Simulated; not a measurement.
# Phonons of Ir-Pd stack of (111) layers, part 2 of 3

The plan: relax Ir-Pd stack of (111) layers, check its phonons, and, if the lattice is stable, compute its Eliashberg function and ρ(T).

DFT PBEsol, scalar-relativistic, plane waves, PAW; PAW set soft_1.

So far: The structure; Relaxing cell and atoms.

### 3. Relaxing tightly for phonons

Residual forces and stress shift phonon frequencies, so the cell is relaxed again, with tight thresholds and the mesh and smearing of this input.

input.yaml

```yaml
crystal:
  lattice:
    - [2.6293177768, -2.7594e-06, 0.0]
    - [-1.3146564987, 2.2770573691, 0.0]
    - [0.0, 0.0, 28.2917840871]
  atoms:
    - { symbol: Ir, position: [0.0, 0.0, 0.1941320467] }
    - { symbol: Pd, position: [0.3333333333, 0.6666666667, 0.2740565256] }
  periodic: [true, true, false]
kpoints:
  mp_grid: { grid: [12, 12, 1] }
hamiltonian:
  xc: pbesol
  pseudopotentials: { kind: paw, paw: { folder: soft_1 }, xc_functional: pbe }
scf:
  occupations: { method: methfessel_paxton, width: 0.2 }
output:
  forces: true
  stress: true
  eigenvalues: true
  write_density: true
  write_potential: true
  elf: true
  volumetric_format: npy
relax:
  adjacent_minimum: "off"
  f_tol: 0.001
  max_steps: 60
  cell: { stress_2d_tol: 0.002 }
```

Launch:

```console
$ dft run input.yaml --threads 4 --pin off --max-ram 20480MiB --backend cpu --events-out ev --progress --plain --runs-dir out
```

Numbers of over 12 decimals in the logs are rounded to 6 here.

Log:

```text
[the first part of the log is left out]
  E_xc         = -365.136532
  E_vxc        = -428.977577  (∫ρ·V_xc dr)
  E_paw        = -12875.524274  (= ΣΔE_a)
  E_vpaw       = -710.116099  (= ΣTr[D̂ρ^β])
  E_aug_tail   = 0.000568  (compensation charges beyond the density's cutoff)
  E_ewald      = 47942.607262
  E_core_change = 0.567873  (= ΣΔE_core)
  E_smearing   = -0.017961  (= −TS)
  E_closure    = -0.000000  (closes the sum)
  Σ components = -18705.304004   (vs F -18705.304004, Δ=0.00e0)
--- Forces (eV/Å), atoms counted from 1 ---
  atom   1  Ir    -0.00000000     0.00000000    -0.00002192
  atom   2  Pd     0.00000000    -0.00000000     0.00002187
  max |Σ_I F_I| component: 5.06e-8 eV/Å
--- 2D stress c σ (N/m, compression-positive) ---
       -0.001274       0.000000       0.000000
        0.000000      -0.001274      -0.000000
        0.000000      -0.000000      -0.000000
  P = ½ c Tr σ = -0.0013 N/m
--- Band table (eV; the first three rows and the last of 19) ---
[...]
--- Relaxed structure (4 steps of the walk, 4 accepted, 1 SCFs on fresh bases) ---
[...]
cell:  # Å, volume = 169.3123 Å³
    - [2.628747, -2.7587947050578955e-6, 0]
    - [-1.314371, 2.276563, 0]
    - [0, 0, 28.2917840871]
  atoms:
    - { symbol: Ir, position: [0, -3.700743415524894e-17, 0.194101] }
    - { symbol: Pd, position: [0.333333, 0.666667, 0.274088] }
```

It took 12 s on 4 threads of Arm Neoverse V2, shared host; peak memory 0.48 GiB.

Little changed from the start: no atom moved by 0.005 Å and no cell edge by 0.1 %.

ELF in the ca plane at fractional y = 0.667, with atoms of Pd within 0.2 Å of it. It is the smooth field of the valence electrons, not physical close to the nuclei.

Values, 5 rows by 16 columns, each cell a mean:
```
0.00 0.00 0.01 0.08 0.26 0.43 0.29 0.21 0.22 0.12 0.02 0.00 0.00 0.00 0.00 0.00
0.00 0.00 0.01 0.08 0.26 0.36 0.26 0.30 0.28 0.11 0.02 0.00 0.00 0.00 0.00 0.00
0.00 0.00 0.01 0.07 0.27 0.31 0.25 0.36 0.36 0.10 0.02 0.00 0.00 0.00 0.00 0.00
0.00 0.00 0.01 0.07 0.27 0.33 0.26 0.34 0.35 0.10 0.02 0.00 0.00 0.00 0.00 0.00
0.00 0.00 0.01 0.08 0.27 0.34 0.26 0.35 0.33 0.11 0.02 0.00 0.00 0.00 0.00 0.00
```
Columns run along c (16.0 Å, from fractional 0.00 to 0.57 of the cell), rows up along a (2.6 Å). Atoms in or near the plane, at fractional coordinates: Pd at (0.27, 0.33).

Valence density in the ca plane at fractional y = 0.667, with atoms of Pd within 0.2 Å of it. It is the smooth field of the valence electrons, not physical close to the nuclei.

Ten steps, logarithmic in the rise over the least value, from '0' (0 e/Å³) to '9' (14 e/Å³), each cell a mean:
```
00000000000023565322232210000000000000000000
00000000000023565322232210000000000000000000
00000000000013444323455310000000000000000000
00000000000012333224787521000000000000000000
00000000000012222236899731000000000000000000
00000000000012222236899731000000000000000000
00000000000012333224788521000000000000000000
00000000000013444323455310000000000000000000
```
Columns run along c (16.0 Å, from fractional 0.00 to 0.57 of the cell), rows up along a (2.6 Å). Atoms in or near the plane, at fractional coordinates: Pd at (0.27, 0.33).

Electrostatic potential energy in the ca plane at fractional y = 0.667, with atoms of Pd within 0.2 Å of it. With pseudopotentials it is smooth inside the atoms' cores, unlike the true potential.

Values in eV, 5 rows by 16 columns, each cell a mean:
```
  0   0   0   0  -6 -37 -12  -7  -5  -1   0   0   0   0   0   0
  0   0   0   0  -5 -25 -10 -19 -14  -1   0   0   0   0   0   0
  0   0   0   0  -2  -8  -7 -42 -33  -2   0   0   0   0   0   0
  0   0   0   0  -2  -7  -7 -44 -36  -2   0   0   0   0   0   0
  0   0   0   0  -4 -19  -9 -28 -21  -2   0   0   0   0   0   0
```
Columns run along c (16.0 Å, from fractional 0.00 to 0.57 of the cell; values clipped at the 3rd and 97th percentile), rows up along a (2.6 Å). Atoms in or near the plane, at fractional coordinates: Pd at (0.27, 0.33).

### 4. Phonons: q 2×2×1, k 8×8×1

Couplings are defined for a stable lattice alone, so phonons come first.

input.yaml, the sections that differ from step 3:

```yaml
crystal:
  lattice:
    - [2.6287467912, -2.7588e-06, 0.0]
    - [-1.3143710064, 2.2765628807, 0.0]
    - [0.0, 0.0, 28.2917840871]
  atoms:
    - { symbol: Ir, position: [0.0, 0.0, 0.1941008664] }
    - { symbol: Pd, position: [0.3333333333, 0.6666666667, 0.2740877059] }
  periodic: [true, true, false]
kpoints:
  mp_grid: { grid: [8, 8, 1] }
output:
  eigenvalues: true
phonons:
  method: dfpt
  qmesh: [2, 2, 1]
  temperatures: { t_max: 1000, t_step: 50 }
  qpath:
    path:
      - [0.0, 0.0, 0.0]
      - [0.5, 0.0, 0.0]
      - [0.33333333, 0.33333333, 0.0]
      - [0.0, 0.0, 0.0]
    npoints: 10
# hamiltonian, scf: as in step 3
# relax: removed
```

Log:

```text
[...]
Crystal: 2 atoms, lattice volume = 169.312 Å³
Basis set: ecut = 420 eV, 3401 PW (Γ), exchange–correlation on 36×36×384 points (8 copies of the dense FFT grid, shifted against one another)
Bands: 22, of which v1, the nominal top of the filled ones, is band 18 counted from 1 (17 counted from 0)
Symmetry: 6 space group operations
k-points: 10 of 64 (time reversal used)
[...]
SCF iter   1: F=—  HF=-18711.631816 eV  |F-HF|=—  |Δ(HF+E_count)|=         —  Δρ=1.34e-1  dr2=1.50e2  ethr=3.10e-3  ⟨swp⟩=12.5  Hψ=1842  notcnv=0
[...]
SCF iter  15: F=-18705.311436 eV  HF=-18705.311436 eV  |F-HF|=2.91e-11  |Δ(HF+E_count)|=  2.51e-10  S|Δr|=    0.00e0  Δρ=4.17e-8  dr2=3.24e-12  ethr=1.00e-12  ⟨swp⟩=20.6  Hψ=2031  notcnv=0
SCF 1 converged in 15 iterations: F = -18705.311436 eV  dr2 = 3.24e-12
[...]
phonons: the bands overlap, so this run is a metal and interpolates without the dipole-dipole term. If the crystal is really an insulator or semiconductor, its LO-TO splitting is missing
NSCF: frozen V_eff on 10 k-points
WARN: eigensolver did not converge (k=0): 1 band(s) unlocked after 2 eigensolves, warm-restarted (20 sweeps on the last) at ethr=1.45e-12 eV (storage-precision floor; scheduled 1.00e-12 eV) (lowest unlocked band 21, counted from 0; max residual 8.74e-5 eV among the unlocked bands, 8.74e-5 eV over every band; other slots of this pass that fall short are told together in one closing line; warning suppressed until the next SCF loop or pass starts)
WARN: eigensolver did not converge in 8 slots of this pass, the one above among them; of largest residual over every band (k=1): 1 band(s) unlocked (lowest unlocked band 21, counted from 0; max residual 1.08e-3 eV among the unlocked bands, 1.08e-3 eV over every band); of lowest unlocked band (k=0): band 21
[...]
DFPT response loops at q = (0, 0, 0) (fractional): preconditioner auto → none (partly filled bands, converged f_vac=0.772); β = 0.50; Broyden in place of MSR1
[...]
SCF converged after 15 iterations
Stability not checked: this state was not tested for a lower state beside it, because cold or Methfessel-Paxton smearing, or corrected tetrahedra, fill the levels in a way that the test cannot read (fill_not_monotonic; see scf.lower_state_search)
Free energy (F): -18705.311436 eV
[...]
Internal energy: -18705.309238 eV  (E = F + TS)
E sigma→0 (E₀):  -18705.310887 eV
Entropy (-TS):   -0.002198 eV (-1.099 meV/atom)
Fermi energy:    -5.417988 eV
[...]
--- Band table (eV; the first three rows and the last of 10) ---
  k-point 0: bands = [... 14 lower, -8.2668, -6.9207, -6.4405, -6.4405, -4.8434, -4.8434, -4.7688, -0.3647]
  k-point 1: bands = [... 14 lower, -7.7739, -7.5099, -6.7295, -6.5379, -5.4641, -4.9187, -2.8705, 0.0857]
  k-point 2: bands = [... 14 lower, -7.3123, -7.0989, -6.9706, -5.9559, -5.0946, -4.5473, -0.7798, 1.3950]
  k-point 9: bands = [... 14 lower, -7.8000, -6.6046, -5.9551, -5.3508, 0.7905, 1.6719, 2.7454, 3.5717]
--- Phonons (Γ-DFPT): 4 representative perturbations + reference (Σ response iterations 23) ---
  ASR residual: 9.339e-5 → 0.000e0 eV/Å²; symmetrization residual: 6.854e-5 eV/Å²
  ASR residual per site (eV/Å²): 3.28e-5 9.34e-5
  Γ frequencies (cm⁻¹): 0.00 0.00 0.00 69.51 69.51 172.01
--- Phonons (arbitrary-q DFPT): 2 irreducible q on the 2×2×1 mesh ---
  q = [0.0000, 0.0000, 0.0000] (star 1, of the zone-centre solve; hermiticity 1.23e-5, symmetrization 4.60e-6): -0.00 -0.00 0.00 69.51 69.51 172.01
  q = [0.0000, -0.5000, 0.0000] (star 3, 6 solved perturbations in 178 linear systems a pass and spin channel, the states on 34 of 64 k-point pairs; hermiticity 6.37e-7, symmetrization 5.10e-7): 59.92 109.99 125.62 171.45 192.57 266.58
  sum rule: each row above includes the acoustic sum rule's correction from the zone centre's row sums; it moved no ω² by more than (0.49 cm⁻¹)²
  mesh force constants: q→R imaginary residual 1.05e-17; ASR residual 9.339e-5 → 0.000e0 eV/Å²; symmetrization residual 8.882e-15 eV/Å²
  interpolated dispersion: 31 rows × 6 modes
  density of states and harmonic sums: on the 28×28×1 q-mesh, interpolated from the force constants of a 2×2×1 supercell (no non-analytic term)
  largest difference from the sums on the solved wave vectors: F 1.52e-1 eV, S 2.12e-4 and C_V 6.03e-5 eV/K
  zero-point energy: 0.050905 eV/cell   skipped modes (ω ≤ 0): 8, of them read as no rigid motion or as one in doubt: 5 (4.592e-2 modes/cell left out, lowest -8.82 cm⁻¹)   left out of the sums: 8.29e-3 of the cell's modes: C_V's classical limit lies that fraction below 3 k_B per atom; for a crystal, a wire or a layer, F and S can be off by more, and a phonons.interpolated_qmesh denser along its periods is the remedy for the sampling
```

Wall time 33 s (4 threads); peak memory 0.77 GiB.

In the SCF lines HF is the Harris–Foulkes energy and dr2 the Hartree energy of the density residual, in eV; the loop may stop once dr2 is under the threshold and the program's other checks hold. Hψ counts applications of the Hamiltonian.

This step gave:

| Item | Value |
| --- | --- |
| zero point energy | 0.05091 eV/cell |
| share of imaginary modes in the plain interpolation between solved wavevectors | 0.0068 |
| highest frequency, solved or plainly interpolated | 266.6 cm⁻¹ |

Solved on the 2×2×1 mesh alone; all other wavevectors are interpolated. The phonon branches at the labelled points (cm⁻¹):

```
  point  branch 1  branch 2  branch 3  branch 4  branch 5  branch 6
      Γ         0         0         0        70        70       172
halfway        30        82       128       130       161       193
      M        60       110       126       172       193       267
halfway        63       117       136       186       197       259
      K        68       113       162       171       237       237
halfway        36        97       134       152       161       207
      Γ         0         0         0        70        70       172
```

The phonon branches as a text plot (rows in cm⁻¹):

```
    261 |                 ***********
    249 |               **           ***   ****
    238 |             **                ***    ***
    226 |                             ***  **     **
    215 |           **               *
    204 |                           *        **     **
    192 |         **      **********           ***
    181 |             ****     *** *****   ****       ***
    169 |*********  **  *******         ***    *****     ********
    158 |       ****  **              *******       *****
    146 |           **              **       **     **   **
    135 |     **  ********        **           **********
    123 |         **      ********           *****    ***
    112 |       **        *******************     **     ****
    100 |   ****      ****                          **   **
     89 |     **    **                                     **
     77 | ****    **                                  ***  *****
     66 |*  **  **             ****************          **     *
     54 |     **        *******                ***
     43 |   **      ****                          **       *****
     31 | **      **                                *****
     20 | **    **                                       **  ***
      9 |     **
     -3 |*****                                             ******
         Γ                   M           K                      Γ
```

Lowest modes at the softest wavevector of the mesh. The modes at q = (0.000, 0.500, 0.000) (shares of kinetic energy by element, %):

```
mode  frequency (cm⁻¹)  Ir %  Pd %
   1              59.9    86    14
   2             110.0   100     0
   3             125.6    21    79
   4             171.5     0   100
   5             192.6    92     8
   6             266.6     1    99
```

Displacements in mode 1 (59.9 cm⁻¹), the largest set to 1, in the home cell:
```
Ir1  0.00 -0.05  1.00
Pd2  0.00  0.03 -0.53
```

Displacements in mode 6 (266.6 cm⁻¹), the largest set to 1, in the home cell:
```
Ir1  0.00  0.06  0.03
Pd2  0.00 -1.00  0.03
```

The modes has structure finer than the step of the table below, so its rows give means over 10 cm⁻¹, whole bins alone (the curve runs from -18.5 to 284 cm⁻¹). Peaks (cm⁻¹: height): Ir 61.4: 0.0380, 76.6: 0.0134, 86.1: 0.0155, 95.6: 0.0194, 114.7: 0.0324, 135.6: 0.0349, 179.3: 0.0309; Pd 116.6: 0.0310, 135.6: 0.0370, 148.9: 0.0151, 162.2: 0.0352, 190.7: 0.0193, 225.0: 0.0140, 247.8: 0.0248.

Phonopy on the run's constants, 21x21x1 mesh, Gaussian sigma 2.2 cm⁻¹. The modes by wavenumber; means over each step; values in 1/cm⁻¹/cell:

```
wavenumber (cm⁻¹)       Ir       Pd
              -10  0.00242  0.00127
                0  0.00190  0.00100
               10  0.00309  0.00158
               20  0.00611  0.00295
               30  0.00882  0.00377
               40   0.0117  0.00421
               50   0.0190  0.00483
               60   0.0318  0.00475
               70   0.0120  0.00193
               80  0.00956  0.00350
               90   0.0116  0.00428
              100   0.0165  0.00405
              110   0.0285   0.0105
              120   0.0188   0.0197
              130   0.0194   0.0259
              140   0.0179   0.0181
              150  0.00610   0.0110
              160   0.0129   0.0247
              170   0.0186   0.0291
              180   0.0267   0.0164
              190   0.0155   0.0145
              200   6.2e-4  0.00966
              210   1.0e-4   0.0104
              220   6.4e-5  0.00850
              230   5.7e-5  0.00874
              240   6.9e-5   0.0124
              250   1.2e-4   0.0222
              260   1.1e-4   0.0169
              270   2.1e-5  0.00313
```

No LO-TO term; unit eigenvectors of the mass-weighted matrix. Modes at Γ, with each element's share of the kinetic energy:

```
mode  frequency (cm⁻¹)  symmetry  Ir %  Pd %
   1               0.0   unnamed    64    36
   2               0.0   unnamed    64    36
   3               0.0   unnamed    64    36
   4              69.5         E    36    64
   5              69.5         E    36    64
   6             172.0        A1    36    64
```

Displacements in mode 5 (69.5 cm⁻¹), the largest set to 1:
```
Ir1 -0.55 -0.04  0.00
Pd2  1.00  0.07  0.00
```

Displacements in mode 6 (172.0 cm⁻¹), the largest set to 1:
```
Ir1  0.00  0.00 -0.55
Pd2  0.00  0.00  1.00
```

Among the solved wavevectors the lowest mode, translations apart, is 59.9 cm⁻¹, so these are real on this k mesh.

### 5. Coupling and resistivity: q 3×3×1, k 9×9×1, scattering 18×18×1

Phonons, couplings and the Boltzmann equation in one run.

input.yaml, as its differences from that of step 4:

```diff
@@ -10,3 +10,3 @@
 kpoints:
-  mp_grid: { grid: [8, 8, 1] }
+  mp_grid: { grid: [9, 9, 1] }
 hamiltonian:
@@ -20,3 +20,3 @@
   method: dfpt
-  qmesh: [2, 2, 1]
+  qmesh: [3, 3, 1]
   temperatures: { t_max: 1000, t_step: 50 }
@@ -29 +29,4 @@
     npoints: 10
+  electrical_resistivity:
+    mesh: [18, 18, 1]
+    temperatures: [20.0, 50.0, 77.0, 100.0, 150.0, 200.0, 300.0, 400.0, 600.0, 800.0]
```

Log:

```text
[the first part of the log is left out]
  E_nonlocal   = 566.662905
  E_hartree    = 53347.648248
  E_xc         = -365.135842
  E_vxc        = -428.976246  (∫ρ·V_xc dr)
  E_paw        = -12875.485919  (= ΣΔE_a)
  E_vpaw       = -710.064687  (= ΣTr[D̂ρ^β])
  E_aug_tail   = 0.000568  (compensation charges beyond the density's cutoff)
  E_ewald      = 47942.607251
  E_core_change = 0.567873  (= ΣΔE_core)
  E_smearing   = -0.017795  (= −TS)
  E_closure    = -0.000000  (closes the sum)
  Σ components = -18705.317054   (vs F -18705.317054, Δ=0.00e0)
--- Band table (eV; the first three rows and the last of 12) ---
  k-point 0: bands = ["-97.8394", "-89.8476", "-55.5023", "-55.3802", "-55.3802", "-54.3788", "-54.3108", "-54.3108", "-14.2818", "-11.8232", "-9.2463", "-8.6664", "-8.6664", "-8.4815", "-8.4815", "-6.9674", "-6.5103", "-6.5103", "-4.9338", "-4.9338", "-4.8191", "-0.3217"]
  k-point 1: bands = ["-97.8314", "-89.8397", "-55.4929", "-55.4416", "-55.3950", "-54.4111", "-54.3670", "-54.3347", "-13.7402", "-11.4154", "-9.2223", "-8.9515", "-8.7407", "-8.3170", "-8.1081", "-7.4931", "-6.7045", "-6.6037", "-5.5757", "-4.9933", "-3.1561", "0.0299"]
  k-point 2: bands = ["-97.8112", "-89.8197", "-55.5971", "-55.4680", "-55.4322", "-54.6593", "-54.3946", "-54.3376", "-12.5246", "-10.7538", "-9.6818", "-9.2119", "-8.6336", "-8.1662", "-7.5177", "-7.2417", "-7.2081", "-6.4795", "-5.1429", "-4.8415", "-1.3040", "1.0573"]
  k-point 11: bands = ["-97.7622", "-89.7714", "-55.7447", "-55.7410", "-55.4145", "-54.8944", "-54.8842", "-54.2667", "-10.3709", "-9.9401", "-9.7723", "-8.7977", "-8.6009", "-8.5144", "-8.4375", "-6.9079", "-6.1159", "-5.4592", "1.1297", "2.4954", "2.7737", "3.3712"]
--- Phonons (Γ-DFPT): 4 representative perturbations + reference (Σ response iterations 26) ---
  ASR residual: 5.262e-5 → 0.000e0 eV/Å²; symmetrization residual: 5.804e-7 eV/Å²
  ASR residual per site (eV/Å²): 1.18e-5 5.26e-5
  Γ frequencies (cm⁻¹): 0.00 0.00 0.00 70.50 70.50 166.12
--- Phonons (arbitrary-q DFPT): 3 irreducible q on the 3×3×1 mesh ---
  q = [0.0000, 0.0000, 0.0000] (star 1, of the zone-centre solve; hermiticity 1.67e-7, symmetrization 1.66e-8): -0.00 0.00 0.00 70.50 70.50 166.12
  q = [0.0000, 0.3333, 0.0000] (star 6, 6 solved perturbations in 414 linear systems a pass and spin channel, the states on 81 of 81 k-point pairs; hermiticity 2.58e-8, symmetrization 1.33e-8): 48.94 102.28 123.56 145.98 178.61 230.42
  q = [0.3333, 0.3333, 0.0000] (star 2, 4 solved perturbations in 200 linear systems a pass and spin channel, the states on 81 of 81 k-point pairs; hermiticity 2.74e-8, symmetrization 6.16e-9): 68.15 111.17 184.55 185.76 219.26 227.27
  sum rule: each row above includes the acoustic sum rule's correction from the zone centre's row sums; it moved no ω² by more than (0.37 cm⁻¹)²
  mesh force constants: q→R imaginary residual 0.00e0; ASR residual 5.262e-5 → 0.000e0 eV/Å²; symmetrization residual 8.882e-15 eV/Å²
  interpolated dispersion: 31 rows × 6 modes
  density of states and harmonic sums: on the 27×27×1 q-mesh, interpolated from the force constants of a 3×3×1 supercell (no non-analytic term)
  largest difference from the sums on the solved wave vectors: F 8.38e-2 eV, S 1.11e-4 and C_V 2.70e-5 eV/K
  zero-point energy: 0.050856 eV/cell   skipped modes (ω ≤ 0): 5, of them read as no rigid motion or as one in doubt: 2 (1.646e-2 modes/cell left out, lowest -6.33 cm⁻¹)   left out of the sums: 3.43e-3 of the cell's modes: C_V's classical limit lies that fraction below 3 k_B per atom; for a crystal, a wire or a layer, F and S can be off by more, and a phonons.interpolated_qmesh denser along its periods is the remedy for the sampling
Error: electrical resistivity: the phonon self-energy gives or leaves a mode of imaginary frequency on the scattering mesh, on its own coarse k mesh or nearer the zone's centre than that mesh's first points: phonons.electron_occupations: off takes the phonons by Fourier interpolation alone, which works only if that leaves every mode real on the scattering mesh; apart from that, the mode of lowest frequency at the wavevector [0.0000, 0.0556, 0.0000] is imaginary, -4.98 cm⁻¹ (written negative): every mode at the wavevectors of the force constants' own supercell is real, and this one is interpolated between them; [rest of the remark cut]
The harmonic force constants that this run solved are whole in <dir>
```

The job ended after 1.7 min (4 threads; peak memory 2 GiB).

The run ended with an error.

The program's message: “electrical resistivity: the phonon self-energy gives or leaves a mode of imaginary frequency on the scattering mesh, on its own coarse k mesh or nearer the zone's centre than that mesh's first points: …”

The self-energy step leaves a mode imaginary somewhere between the solved wavevectors, and the run stops; that can be an artefact of the interpolation at long waves.

(Continued in part 3 of 3.)

[Logs are printed without paths, hosts, clocks, repeated set-up lines and the standing remarks that a program may print on its own settings, such as how far it seeks lower states.]

[Hosts, paths, dates, database ids (printed as entryN), source tags and the programs' standing remarks are cut or masked in the printed files.]
